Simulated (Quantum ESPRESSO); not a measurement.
```json
{"subject": "GaN (F-43m): cell and dielectric tensors by ph.x", "lattice_ang": [[0.0, 2.2476, 2.2476], [2.2476, 0.0, 2.2476], [2.2476, 2.2476, 0.0]], "atoms": [["Ga", 1.0, 1.0, 0.0], ["N", 0.25, 0.25, 0.25]], "method": "Quantum ESPRESSO plane-wave DFT, PBEsol, GBRV 1.5 PBEsol potentials; DFPT dielectric tensors, Born charges and zone-centre modes of the host (and 1 further level or step)", "program": "Quantum ESPRESSO 7.5", "settings_of_one_run": "pp set GBRV 1.5 PBEsol, k points 10x10x10 Gamma-centred, cutoff 544.228 eV, 16 bands, potential files N: n_pbesol_v1.2.uspp.F.UPF, Ga: ga_pbesol_v1.4.uspp.F.UPF, valence N: 5.0, Ga: 19.0 e, potential kinds N: us, Ga: us, cell from relaxed with Quantum ESPRESSO at this level in an earlier run", "cost": "2 runs, 74 s in all on 4 MPI ranks of Arm Neoverse V1, shared host (the runs of this entry)", "results": {"electronic_dielectric_constant_mean": "6.01", "static_dielectric_constant_mean": "10.54", "lowest_optical_mode": "539 cm⁻¹", "highest_optical_mode_without_the_long_range_field": "539 cm⁻¹"}}
```

[Logs are printed without paths, hosts, clocks, repeated set-up lines and the standing remarks that a program may print on its own settings, such as how far it seeks lower states.]

[Hosts, paths, dates, database ids (printed as entryN), source tags and the programs' standing remarks are cut or masked in the printed files.]
